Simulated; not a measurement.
# AgBr (model cell, started as NiAs type): from the cell to its phonons, part 2 of 3

Aim: the vibrations of AgBr (model cell, started as NiAs type), their spectra, and whether the structure is stable.

DFT PBE, scalar-relativistic, plane waves, PAW.

So far: Starting point; Relaxation. The relaxed cell has a = 4.269, c = 6.352 Å (conventional setting).

The structure was built from a prototype and need not be the compound's stable phase.

## (3) Relaxing to small forces for the phonons

Phonons need a cell at rest on their own settings, so the relaxation is repeated with tight tolerances on forces and stress, using the mesh and the filling of the phonon run that follows.

File input.yaml:

```yaml
crystal:
  lattice:
    - [4.2690960937, 0.0, 0.0]
    - [-2.1345480469, 3.6971456684, 0.0]
    - [0.0, 0.0, 6.352495873]
  atoms:
    - { symbol: Ag, position: [0.0, 0.0, 0.0] }
    - { symbol: Ag, position: [0.0, 0.0, 0.5] }
    - { symbol: Br, position: [0.3333333333, 0.6666666667, 0.25] }
    - { symbol: Br, position: [0.6666666667, 0.3333333333, 0.75] }
kpoints:
  mp_grid: { grid: [6, 6, 4] }
hamiltonian:
  xc: pbe
scf:
  occupations: { method: fixed }
output:
  forces: true
  stress: true
  eigenvalues: true
relax:
  adjacent_minimum: "off"
  f_tol: 0.001
  max_steps: 60
  cell: { stress_tol: 0.01 }
```

Launch:

```bash
dft run input.yaml --threads 4 --pin off --max-ram 7168MiB --backend cpu --events-out ev --progress --plain --runs-dir out
```

Numbers of over 12 decimals in the logs are rounded to 6 here.

The log of the run:

```text
[...]
Crystal: 4 atoms, lattice volume = 100.264 Å³
Basis set: ecut = 420 eV, 1959 PW (Γ), exchange–correlation on 60×60×90 points (8 copies of the dense FFT grid, shifted against one another)
Bands: 32, of which v1, the nominal top of the filled ones, is band 26 counted from 1 (25 counted from 0)
Symmetry: 24 space group operations
[...]
k-points: 21 of 144
[...]
--- Relaxed structure (3 steps of the walk, 3 accepted, 1 SCFs on fresh bases) ---
[...]
cell:  # Å, volume = 100.2996 Å³
    - [4.267220, 2.8854734808531294e-11, 0.0]
    - [-2.133610, 3.695521, 0.0]
    - [0.0, 0.0, 6.360314]
  atoms:
    - { symbol: Ag, position: [0, 0, 0] }
    - { symbol: Ag, position: [0, 0, 0.5] }
    - { symbol: Br, position: [0.333333, 0.666667, 0.25] }
    - { symbol: Br, position: [0.666667, 0.333333, 0.750000] }
[key lines of the parts left out:]
SCF converged after 6 iterations
Free energy (F): -20748.736076 eV
Fermi energy:    7.157056 eV
P = ⅓ Tr σ = -0.0034 GPa (-0.034 kbar)
```

The job ended after 26 s (4 threads of Arm Neoverse N1, shared host; peak memory 0.43 GiB).

Step by step:

```csv
step,energy less that of the first step (eV),largest force component (eV/Å),pressure (GPa),volume (Å³)
1,0.0000,0.0000,0.01,100.26
2,0.0000,0.0000,0.00,100.28
3,0.0000,0.0000,0.00,100.30
4*,0.0000,0.0000,0.00,100.30
```

Relaxation steps marked * repeat the geometry before them on a plane-wave basis chosen anew for their cell, so energy and pressure can jump there.

Forces are held to the 24 operations that the run works with; a distortion that breaks them can't arise in this run.

```csv
"conventional cell, symmetrised",before,after,change
a (Å),4.269,4.267,-0.0 %
b (Å),4.269,4.267,-0.0 %
c (Å),6.352,6.360,+0.1 %
volume (Å³/atom),25.07,25.07,+0.0 %
```

Final coordinates:

```xyz
4
Lattice="4.2672 0.0000 0.0000 -2.1336 3.6955 0.0000 0.0000 0.0000 6.3603" Properties=species:S:1:pos:R:3 pbc="T T T"
Ag    0.0000    0.0000    0.0000
Ag    0.0000    0.0000    3.1802
Br    0.0000    2.4637    1.5901
Br    2.1336    1.2318    4.7702
```

Numbers from this step:

| Item | Value |
| --- | --- |
| pressure | -0.003417 GPa |
| gap on the k-mesh | 0.6087 eV |
| direct gap on mesh | 0.6267 eV |

The forces vanish by symmetry and the pressure is -0.003 GPa, within the tolerances set. The cell now holds 25.07 Å³/atom.

## (4) Modes at Γ

The zone centre comes first: it holds the modes that light can see, as far as symmetry allows. The response to a homogeneous field gives the Born charges and the dielectric tensor, and its change with displacement the Raman tensors.

File input.yaml:

```yaml
crystal:
  lattice:
    - [4.2672195543, 0.0, 0.0]
    - [-2.1336097772, 3.6955205375, 0.0]
    - [0.0, 0.0, 6.3603136227]
  atoms:
    - { symbol: Ag, position: [0.0, 0.0, 0.0] }
    - { symbol: Ag, position: [0.0, 0.0, 0.5] }
    - { symbol: Br, position: [0.3333333333, 0.6666666667, 0.25] }
    - { symbol: Br, position: [0.6666666667, 0.3333333333, 0.75] }
kpoints:
  mp_grid: { grid: [6, 6, 4] }
hamiltonian:
  xc: pbe
scf:
  occupations: { method: fixed }
output:
  eigenvalues: true
phonons:
  method: dfpt
  dielectric: true
  rigid_motions: translations
  raman: true
```

The log of the run:

```text
[...]
Crystal: 4 atoms, lattice volume = 100.300 Å³
Basis set: ecut = 420 eV, 1959 PW (Γ), exchange–correlation on 60×60×96 points (8 copies of the dense FFT grid, shifted against one another)
Bands: 32, of which v1, the nominal top of the filled ones, is band 26 counted from 1 (25 counted from 0)
Symmetry: 24 space group operations
k-points: 47 of 144 (irreducible under 2 space group operations, time reversal used)
[...]
SCF iter   1: F=—  HF=-20748.734433 eV  |F-HF|=—  |Δ(HF+E_count)|=         —  Δρ=9.92e-4  dr2=7.75e-4  ethr=1.77e-3  ⟨swp⟩=5.0  Hψ=5002  notcnv=0  defer=186
[...]
SCF iter   9: F=-20748.736076 eV  HF=-20748.736076 eV  |F-HF|=1.46e-11  |Δ(HF+E_count)|=  6.04e-10  Δρ=1.38e-7  dr2=1.99e-11  ethr=1.00e-12  ⟨swp⟩=13.6  Hψ=10419  notcnv=0
SCF 1 converged in 9 iterations: F = -20748.736076 eV  dr2 = 1.99e-11
[...]
DFPT response loops at Γ: preconditioner auto → Resta (q_TF=auto, 2.445 Å⁻¹)  ε∞=9.9 (no band partly filled); β = 1.00, the filter's whole step (`scf.mixing.beta` (0.50) is not read by the response loops at its default; to damp them type it under 1.00, their step now; it binds the ground state too); Broyden in place of MSR1
── the response to a field inside a basis, on 8×8×6 k-points: an SCF that follows is theirs, and a resumed run solves both again ──
Bands: 27, of which v1, the nominal top of the filled ones, is band 26 counted from 1 (25 counted from 0)
k-points: 60
[...]
Eigensolver: Dense (60 Hₖ)
SCF iter   1: F=—  HF=-20748.713667 eV  |F-HF|=—  |Δ(HF+E_count)|=         —  Δρ=2.96e-4  dr2=1.23e-5  ethr=1.00e-1
[...]
SCF iter   7: F=-20748.713695 eV  HF=-20748.713695 eV  |F-HF|=1.46e-11  |Δ(HF+E_count)|=  4.00e-10  Δρ=1.31e-7  dr2=2.16e-11  ethr=1.00e-12
SCF 1 converged in 7 iterations: F = -20748.713695 eV  dr2 = 2.16e-11
[...]
WARN: field response: ε∞ stands inside a basis, on 8×8×6 points; the force constants stand on the 6×6×4 k-mesh, whose period is 10.83 times the interband length at k = (0.0000, 0.0000, 0.0000), direct gap 0.627 eV, under 14: take them and everything formed from them as unconverged, and compare with a denser kpoints.mp_grid
SCF converged after 9 iterations
Free energy (F): -20748.736076 eV
[...]
Internal energy: -20748.736076 eV  (E = F + TS)
E sigma→0 (E₀):  -20748.736076 eV
Fermi energy:    7.157055 eV
[...]
--- Band table (eV; the first three rows and the last of 47) ---
  k-point 0: bands = [... 22 lower, 5.8014, 5.8406, 7.1391, 7.1391, 7.7658, 10.7495, 14.1209, 14.1209, ... 2 higher]
  k-point 1: bands = [... 22 lower, 5.9031, 5.9031, 6.9863, 6.9863, 8.6244, 10.6274, 14.1665, 14.2561, ... 2 higher]
  k-point 2: bands = [... 22 lower, 6.5466, 6.5466, 6.5466, 6.5466, 9.8762, 9.8762, 14.7424, 14.7424, ... 2 higher]
  k-point 46: bands = [... 22 lower, 5.2234, 5.9935, 6.1855, 6.9562, 10.6178, 11.1531, 12.9511, 14.1157, ... 2 higher]
--- Phonons (Γ-DFPT): 4 representative perturbations + reference, on 47 of 144 k-points (Σ response iterations 12) ---
  k mesh reduced under 2 symmetry operations, with k and −k counted as one. Each operation leaves every solved perturbation unchanged. A smaller set is not considered because the run solves the response to a homogeneous field
  ASR residual: 8.323e-5 → 0.000e0 eV/Å²; symmetrization residual: 8.727e-6 eV/Å²
  ASR residual per site (eV/Å²): 5.85e-5 5.85e-5 8.32e-5 8.32e-5
  Γ frequencies (cm⁻¹): 0.00 0.00 0.00 40.98 43.47 43.47 56.74 56.74 74.80 74.80 79.74 118.09
  ε∞ (high-frequency dielectric tensor):
        5.987319     0.000000     0.000000
        0.000000     5.987319    -0.000000
        0.000000    -0.000000     5.850612
  ε⁰ (static dielectric tensor: ions relaxed, cell fixed):
       15.281270    -0.000000     0.000000
       -0.000000    15.281270     0.000000
        0.000000     0.000000    32.577474
  ε⁰ − ε∞ (ionic part):
        9.293951    -0.000000     0.000000
       -0.000000     9.293951     0.000000
        0.000000     0.000000    26.726862
  softest optical mode at Γ: 40.98 cm⁻¹; the repairs (sum rule, projections) moved no ω² at Γ by more than (0.80 cm⁻¹)²
  Born effective charges Z* (e; rows j = field, columns β = displacement):
    site 0:
         1.55979    0.00000    0.00000
         0.00000    1.55979   -0.00000
         0.00000   -0.00000    1.44917
    site 1:
         1.55979    0.00000    0.00000
         0.00000    1.55979   -0.00000
         0.00000   -0.00000    1.44917
    site 2:
        -1.55979   -0.00000   -0.00000
        -0.00000   -1.55979    0.00000
        -0.00000    0.00000   -1.44917
    site 3:
        -1.55979    0.00000   -0.00000
        -0.00000   -1.55979    0.00000
        -0.00000    0.00000   -1.44917
  Z* charge neutrality: 7.777e-3 e pre-enforcement
  solved inside a basis spanned on kpoints, on 8×8×6 k-points transformed towards the longest dipole: ε∞ is read to err by 1.8e-2, Z* by 2.3e-2 e (field_mesh: kpoints solves on kpoints); Z* is corrected for what the basis lacks
  Raman tensors (in the event stream and the table raman_tensors.tsv): an entry may err by 7.1e-3 Å², one of the second-order susceptibility by 1.1e-18 pm/V (basis, points and sum rule); their sum over the sites missed zero by 3.553e-15 Å² ahead of its enforcement
  optical modes at Γ without the LO–TO term, one row a degenerate level:
      ω (cm⁻¹)  modes    IR ((D/Å)²/amu)  static Raman (Å⁴/amu)  depolarisation
         40.98      1             2.1111                 0.0000               —
         43.47      2             0.0000                 0.0000               —
         56.74      2             0.0000                53.2393           0.750
         74.80      2             4.8913                 0.0000               —
         79.74      1             0.0000                 0.0000               —
        118.09      1             0.0000                 0.0000               —
  optical modes at Γ + LO–TO along q̂ = [1.0000, 0.0000, 0.0000]:
      ω (cm⁻¹)  modes    IR ((D/Å)²/amu)  static Raman (Å⁴/amu)  depolarisation
         40.98      1             2.1111                 0.0000               —
         43.47      2             0.0000                 0.0000               —
         56.74      2             0.0000                53.2393           0.750
         74.80      1             2.4456                 0.0000               —
         79.74      1             0.0000                 0.0000               —
        118.09      1             0.0000                 0.0000               —
        119.51      1             2.4456                 0.0000               —
  optical modes at Γ + LO–TO along q̂ = [0.0000, 1.0000, 0.0000]:
      ω (cm⁻¹)  modes    IR ((D/Å)²/amu)  static Raman (Å⁴/amu)  depolarisation
         40.98      1             2.1111                 0.0000               —
         43.47      2             0.0000                 0.0000               —
         56.74      2             0.0000                53.2393           0.750
         74.80      1             2.4456                 0.0000               —
         79.74      1             0.0000                 0.0000               —
        118.09      1             0.0000                 0.0000               —
        119.51      1             2.4456                 0.0000               —
  optical modes at Γ + LO–TO along q̂ = [0.0000, 0.0000, 1.0000]:
      ω (cm⁻¹)  modes    IR ((D/Å)²/amu)  static Raman (Å⁴/amu)  depolarisation
         43.47      2             0.0000                 0.0000               —
         56.74      2             0.0000                53.2393           0.750
         74.80      2             4.8913                 0.0000               —
         79.74      1             0.0000                 0.0000               —
         96.71      1             2.1111                 0.0000               —
        118.09      1             0.0000                 0.0000               —
```

It took 18 min on 4 threads; peak memory 1.7 GiB.

The column dr2 measures how far the density is from self-consistency, as an energy; F and HF (Harris–Foulkes) agree once it is small.

Numbers from this step:

```yaml
sum_rule_residual_before_enforcement: 8.32e-5 eV/Å²
miss_of_the_charge_sum_rule: 0.007777 e
estimated_error_of_the_dielectric_tensor: 0.01760
estimated_error_of_the_born_charges: 0.02343 e
point_group: 6/mmm
highest_optical_mode_at_the_zone_centre_no_lo_to_term: 118.1 cm⁻¹
lowest_optical_zone_centre_mode: 40.98 cm⁻¹
mean_high_frequency_dielectric_constant: 5.942
largest_born_charge_third_of_the_trace: 1.523 e
mean_static_dielectric_constant: 21.05
top_of_the_zone_centre_spectrum_with_the_field: 119.5 cm⁻¹
```

Without the LO-TO term. Patterns of degenerate modes are one choice out of their space. The modes at Γ (shares of kinetic energy by element, %):

```csv
mode,frequency (cm⁻¹),symmetry,Ag %,Br %
1,0.0,acoustic,57,43
2,0.0,acoustic,57,43
3,0.0,acoustic,57,43
4,41.0,A2u,43,57
5,43.5,E2u,100,0
6,43.5,E2u,100,0
7,56.7,E2g,0,100
8,56.7,E2g,0,100
9,74.8,E1u,43,57
10,74.8,E1u,43,57
11,79.7,B2u,100,0
12,118.1,B1g,0,100
```

Displacements in mode 4 (41.0 cm⁻¹), the largest set to 1:
```
Ag1  0.00  0.00 -0.74
Ag2  0.00  0.00 -0.74
Br3  0.00  0.00  1.00
Br4  0.00  0.00  1.00
```

Displacements in mode 5 (43.5 cm⁻¹), the largest set to 1:
```
Ag1  0.00 -1.00  0.00
Ag2  0.00  1.00  0.00
Br3  0.00  0.00  0.00
Br4  0.00  0.00  0.00
```

Optical modes at the zone centre, without and with the macroscopic field of the longitudinal modes; each column is sorted by frequency, so a row need not hold one and the same mode. Modes with and without the field, by row:

```csv
rank among optical modes,no field (cm⁻¹),"q along (1, 0, 0) (cm⁻¹)","q along (0, 0, 1) (cm⁻¹)"
1,41,41,43.5
2,43.5,43.5,43.5
3,43.5,43.5,56.7
4,56.7,56.7,56.7
5,56.7,56.7,74.8
6,74.8,74.8,74.8
7,74.8,79.7,79.7
8,79.7,118.1,96.7
9,118.1,119.5,118.1
```

Born charge (rows field, columns displacement) (e), principal values of the symmetric part by kind of site:

```csv
atom,atoms with these values,low,middle,high,mean
Ag1,2,1.45,1.56,1.56,1.52
Br3,2,-1.56,-1.56,-1.45,-1.52
```

In full for Ag1:

```
1.56 0.00 0.00
0.00 1.56 0.00
0.00 0.00 1.45
```

High-frequency dielectric tensor:

```
5.99 0.00 0.00
0.00 5.99 0.00
0.00 0.00 5.85
```

Static dielectric tensor (ions relaxed, fixed cell):

```
15.28  0.00  0.00
 0.00 15.28  0.00
 0.00  0.00 32.58
```

Transverse modes. Infrared lines, with heights relative to the strongest:

```csv
position (cm⁻¹),label,relative intensity
41,A2u,43
44,E2u,0.0
57,E2g,0.0
75,E1u,100
80,B2u,0.0
118,B1g,0.0
```

Activity x (w_L - w)^4 (n + 1)/w, 532 nm, 300 K; the tensors are static ones, while 532 nm light lies above the computed direct gap, where resonance would change the heights; modes without the macroscopic field alone. Lines of the Raman spectrum (strongest = 100):

```csv
position (cm⁻¹),label,relative intensity
41,A2u,0.0
44,E2u,0.0
57,E2g,100
75,E1u,0.0
80,B2u,0.0
118,B1g,0.0
```

Before it was imposed, the acoustic sum rule was missed by 8.3e-5 eV/Å² and the charge sum rule by 0.0078 e. Small misses are needed for a sound result but don't prove that mesh and cutoff are converged. The lowest optical mode is real, 41.0 cm⁻¹.

The log warns of the k mesh: “the force constants stand on the 6×6×4 k-mesh, whose period is 10.83 times the interband length at k = (0.0000, 0.0000, 0.0000), direct gap 0.627 eV, under 14: take them and everything formed from them as unconverged”.

[end of part 2 of 3]

[Logs are printed without paths, hosts, clocks, repeated set-up lines and the standing remarks that a program may print on its own settings, such as how far it seeks lower states.]

[Hosts, paths, dates, database ids (printed as entryN), source tags and the programs' standing remarks are cut or masked in the printed files.]
